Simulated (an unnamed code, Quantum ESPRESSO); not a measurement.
# Ballistic transmission: BN in line between two Li chains, part 3 of 4

Wanted: the transmission near the Fermi level and the conductance of this junction: BN in line between two Li chains.

Quantum ESPRESSO 7.5; plane-wave DFT, LDA, GBRV ultrasoft pseudopotentials; cross-check by the unnamed code with PAW datasets.

So far. Step 2 (SCF with pw.x): The run needed 82 iterations to bring the estimated error under 1e-07 Ry; the largest force on any atom, held or free, is 1.90 eV/Å.

**4. Transmission with pwcond.x**

Level of this step: transmission by pwcond, lead and junction from one cell; plane-wave DFT, LDA, GBRV ultrasoft pseudopotentials (Quantum ESPRESSO).

The input, cond.w.in:

```
&inputcond
  outdir = './out'
  prefixt = 'scf'
  tran_file = 'cond.w.dat'
  bdl = 0.7866666667
  bds = 4.2578933333
  ikind = 1
  ewind = 2.0
  epsproj = 0.001
  nz1 = 7
  energy0 = 2.0
  denergy = -0.1
/
1
  0.00000000 0.00000000 1.00000000
41
```

Command:

```sh
$ OMP_NUM_THREADS=1 mpirun -n 2 pwcond.x -in cond.w.in > cond.w.out
```

Log:

```text
[banner, memory and clock lines left out]
Program PWCOND v.7.5 starts
[citation notice left out]

[...]
./out/scf.save/

[...]
negative rho (up, down):  1.513E-07 0.000E+00
     Reading collected, re-writing distributed wavefunctions

===== INPUT FILE containing all the regions =====

     GEOMETRY:

     lattice parameter (alat)  =      14.1729  a.u.
     the volume                =   12122.0248 (a.u.)^3
     the cross section         =     200.8724 (a.u.)^2
     l of the unit cell        =       4.2579 (alat)
     number of atoms/cell      =           12
     number of atomic types    =            3

     crystal axes: (cart. coord. in units of alat)
               a(1) = (  1.0000  0.0000  0.0000 )
               a(2) = (  0.0000  1.0000  0.0000 )
               a(3) = (  0.0000  0.0000  4.2579 )

   Cartesian axes

     site n.     atom                  positions (alat units)
          1        Li     tau(  1)=(  0.5000  0.5000  4.2579  )
          2        Li     tau(  2)=(  0.5000  0.5000  0.3933  )
          3        Li     tau(  3)=(  0.5000  0.5000  0.7867  )
          4        Li     tau(  4)=(  0.5000  0.5000  1.1800  )
          5        Li     tau(  5)=(  0.5000  0.5000  1.5733  )
          6        B      tau(  6)=(  0.5000  0.5000  1.8606  )
          7        N      tau(  7)=(  0.5000  0.5000  2.0313  )
          8        Li     tau(  8)=(  0.5000  0.5000  2.2912  )
          9        Li     tau(  9)=(  0.5000  0.5000  2.6846  )
         10        Li     tau( 10)=(  0.5000  0.5000  3.0779  )
         11        Li     tau( 11)=(  0.5000  0.5000  3.4712  )
         12        Li     tau( 12)=(  0.5000  0.5000  3.8646  )

     nr1s                      =           54
     nr2s                      =           54
     nr3s                      =          225
     nr1sx                     =           54
     nr2sx                     =           54
     nr3sx                     =          225
     nr1                       =           60
     nr2                       =           60
     nr3                       =          256
     nr1x                      =           60
     nr2x                      =           60
     nr3x                      =          256

 _______________________________
  Radii of nonlocal spheres:

     type       ibeta     ang. mom.          radius (alat units)
       Li         1         0                    0.1423
       Li         2         0                    0.1423
       Li         3         0                    0.1423
       Li         4         1                    0.1423
       Li         5         1                    0.1423
       B          1         0                    0.0882
       B          2         0                    0.0882
       B          3         1                    0.0882
       B          4         1                    0.0882
       N          1         0                    0.0853
       N          2         0                    0.0853
       N          3         1                    0.0853
       N          4         1                    0.0853
----- General information -----

--- T calc. with identical leads (ikind=1) ---

     nrx                       =           54
     nry                       =           54
     nz1                       =            7

     energy0               =         2.0E+00
     denergy               =        -1.0E-01
     nenergy               =         41
     ecut2d                =         3.4E+01
     ewind                 =         2.0E+00
     epsproj               =         1.0E-03

     number of k_|| points=    1
                       cryst. coord.
        k(    1) = (   0.0000000   0.0000000), wk =   1.0000000
----- Information about left/right lead -----

     nocros                   =            9
     noins                    =            9
     norb                     =           27
     norbf                    =           97
     nrz                      =           42

      iorb      type   ibeta   ang. mom.   m       position (alat)
        1        1       1        0        1   taunew(   1)=(  0.5000  0.5000  0.0000)
        2        1       2        0        1   taunew(   2)=(  0.5000  0.5000  0.0000)
[...]
27        1       5        1        3   taunew(  27)=(  0.5000  0.5000  0.7867)
    k slab    z(k)  z(k+1)     crossing(iorb=1,norb)
    1   0.0000 0.0187 0.0187   111111111000000000000000000
    2   0.0187 0.0375 0.0187   111111111000000000000000000
[...]
42   0.7679 0.7867 0.0187   000000000000000000111111111
----- Information about scattering region -----

     noins                    =           79
     norb                     =           97
     norbf                    =           97
     nrz                      =          183

      iorb      type   ibeta   ang. mom.   m       position (alat)
        1        1       1        0        1   taunew(   1)=(  0.5000  0.5000 -0.0000)
        2        1       2        0        1   taunew(   2)=(  0.5000  0.5000 -0.0000)
[...]
97        1       5        1        3   taunew(  97)=(  0.5000  0.5000  3.4712)
 ngper, shell number =          545          70
 ngper, n2d =          545          53
---  E-Ef =    2.0000000  k =    0.0000000   0.0000000
---  ie =          1  ik =          1
 Nchannels of the left tip =            2
 Right moving states:
   k1(2pi/a)   k2(2pi/a)   E-Ef (eV)
   0.2506559  -0.0000002   2.0000000
   0.2506559  -0.0000002   2.0000000
 Left moving states:
   k1(2pi/a)   k2(2pi/a)   E-Ef (eV)
  -0.2506559  -0.0000002   2.0000000
  -0.2506559  -0.0000002   2.0000000

 to transmit
 Band j to band i transmissions and reflections:
    j         i     |T_ij|^2    |R_ij|^2

    1 -->     1     0.00079     0.00670
    1 -->     2     0.00000     0.99251
   Total T_j, R_j =    0.00079  0.99921

    2 -->     1     0.00000     0.99251
    2 -->     2     0.00079     0.00670
   Total T_j, R_j =    0.00079  0.99921

E-Ef(ev), T(x2 spins) =    2.0000000   0.0031466
---  E-Ef =    1.9000000  k =    0.0000000   0.0000000
---  ie =          2  ik =          1
 Nchannels of the left tip =            2
 Right moving states:
   k1(2pi/a)   k2(2pi/a)   E-Ef (eV)
   0.1978989  -0.0000002   1.9000000
   0.1978989  -0.0000002   1.9000000
 Left moving states:
   k1(2pi/a)   k2(2pi/a)   E-Ef (eV)
  -0.1978989  -0.0000002   1.9000000
  -0.1978989  -0.0000002   1.9000000

 to transmit
 Band j to band i transmissions and reflections:
    j         i     |T_ij|^2    |R_ij|^2

    1 -->     1     0.00038     0.00087
    1 -->     2     0.00000     0.99875
   Total T_j, R_j =    0.00038  0.99962

    2 -->     1     0.00000     0.99875
    2 -->     2     0.00038     0.00087
   Total T_j, R_j =    0.00038  0.99962

E-Ef(ev), T(x2 spins) =    1.9000000   0.0015331
---  E-Ef =    1.8000000  k =    0.0000000   0.0000000
---  ie =          3  ik =          1
 Nchannels of the left tip =            2
 Right moving states:
   k1(2pi/a)   k2(2pi/a)   E-Ef (eV)
   0.1245782  -0.0000002   1.8000000
   0.1245782  -0.0000002   1.8000000
 Left moving states:
   k1(2pi/a)   k2(2pi/a)   E-Ef (eV)
  -0.1245782  -0.0000002   1.8000000
  -0.1245782  -0.0000002   1.8000000

 to transmit
 Band j to band i transmissions and reflections:
    j         i     |T_ij|^2    |R_ij|^2

    1 -->     1     0.00011     0.03938
    1 -->     2     0.00000     0.96050
   Total T_j, R_j =    0.00011  0.99989

    2 -->     1     0.00000     0.96050
    2 -->     2     0.00011     0.03938
   Total T_j, R_j =    0.00011  0.99989

E-Ef(ev), T(x2 spins) =    1.8000000   0.0004567
[... further energies and points left out ...]
---  E-Ef =   -1.8000000  k =    0.0000000   0.0000000
---  ie =         39  ik =          1
 Nchannels of the left tip =            0
 Right moving states:
   k1(2pi/a)   k2(2pi/a)   E-Ef (eV)
 Left moving states:
   k1(2pi/a)   k2(2pi/a)   E-Ef (eV)

 to transmit
          E-Ef(ev), T =   -1.8000000   0.0000000
---  E-Ef =   -1.9000000  k =    0.0000000   0.0000000
---  ie =         40  ik =          1
 Nchannels of the left tip =            0
 Right moving states:
   k1(2pi/a)   k2(2pi/a)   E-Ef (eV)
 Left moving states:
   k1(2pi/a)   k2(2pi/a)   E-Ef (eV)

 to transmit
          E-Ef(ev), T =   -1.9000000   0.0000000
---  E-Ef =   -2.0000000  k =    0.0000000   0.0000000
---  ie =         41  ik =          1
 Nchannels of the left tip =            0
 Right moving states:
   k1(2pi/a)   k2(2pi/a)   E-Ef (eV)
 Left moving states:
   k1(2pi/a)   k2(2pi/a)   E-Ef (eV)

 to transmit
          E-Ef(ev), T =   -2.0000000   0.0000000
   T_tot     2.00000      0.31466E-02
   T_tot     1.90000      0.15331E-02
   T_tot     1.80000      0.45668E-03
   T_tot     1.70000      0.00000E+00
   T_tot     1.60000      0.00000E+00
   T_tot     1.50000      0.00000E+00
   T_tot     1.40000      0.00000E+00
   T_tot     1.30000      0.13288E-01
   T_tot     1.20000      0.12967E-01
   T_tot     1.10000      0.11732E-01
   T_tot     1.00000      0.10659E-01
   T_tot     0.90000      0.98813E-02
   T_tot     0.80000      0.94687E-02
   T_tot     0.70000      0.94575E-02
   T_tot     0.60000      0.98730E-02
   T_tot     0.50000      0.10770E-01
   T_tot     0.40000      0.12308E-01
   T_tot     0.30000      0.14899E-01
   T_tot     0.20000      0.19510E-01
   T_tot     0.10000      0.27439E-01
   T_tot    -0.00000      0.00000E+00
   T_tot    -0.10000      0.15545E+00
   T_tot    -0.20000      0.51513E+00
   T_tot    -0.30000      0.12605E+00
   T_tot    -0.40000      0.24966E-01
   T_tot    -0.50000      0.67699E-02
   T_tot    -0.60000      0.18533E-02
   T_tot    -0.70000      0.32544E-03
   T_tot    -0.80000      0.00000E+00
   T_tot    -0.90000      0.00000E+00
   T_tot    -1.00000      0.00000E+00
   T_tot    -1.10000      0.00000E+00
   T_tot    -1.20000      0.00000E+00
   T_tot    -1.30000      0.00000E+00
   T_tot    -1.40000      0.00000E+00
   T_tot    -1.50000      0.00000E+00
   T_tot    -1.60000      0.00000E+00
   T_tot    -1.70000      0.00000E+00
   T_tot    -1.80000      0.00000E+00
   T_tot    -1.90000      0.00000E+00
   T_tot    -2.00000      0.00000E+00

[...]
```

The run finished, but its numbers are not taken as the system's. The fault: a transmission that the second code doesn't bear out within a factor of two.

**5. Transmission with pwcond.x, with eps_proj = 1**

Another try, with an input changed as a hurried user might.

The input, cond.bad.in:

```
&inputcond
  outdir = './out'
  prefixt = 'scf'
  tran_file = 'cond.bad.dat'
  bdl = 0.7866666667
  bds = 4.2578933333
  ikind = 1
  ewind = 4.0
  epsproj = 1e-05
  nz1 = 7
  eps_proj = 1
  energy0 = 2.0
  denergy = -0.1
/
1
  0.00000000 0.00000000 1.00000000
41
```

Command:

```sh
$ OMP_NUM_THREADS=1 mpirun -n 2 pwcond.x -in cond.bad.in > cond.bad.out
```

Log:

```text
[banner, memory and clock lines left out]
Program PWCOND v.7.5 starts

          URL

 %%%%%%%%%%%%%%%%%%%%%%%%%%%%%%%%%%%%%%%%%%%%%%%%%%%%%%%%%%%%%%%%%%%%%%%%%%%%%%
     Error in routine do_cond (5010):
     reading inputcond namelist
 %%%%%%%%%%%%%%%%%%%%%%%%%%%%%%%%%%%%%%%%%%%%%%%%%%%%%%%%%%%%%%%%%%%%%%%%%%%%%%

     stopping ...
[the rest left out]
```

The program refused the input before any cycle.

A key was misspelt on purpose.

The message: “do_cond (5010): reading inputcond namelist”. The namelist reader stops at a key that the namelist doesn't hold; the line has to be put right or, where the proper key already stands in the input, deleted.

(Part 3 of 4 ends here.)

[Logs are printed without paths, hosts, clocks, repeated set-up lines and the standing remarks that a program may print on its own settings, such as how far it seeks lower states.]

[Hosts, paths, dates, database ids (printed as entryN), source tags and the programs' standing remarks are cut or masked in the printed files.]

[Maps of the electrostatic potential energy from the unnamed code leave out the sawtooth potential of an applied field or a dipole correction, so their vacuum need not be flat; planar profiles and work functions include it.]
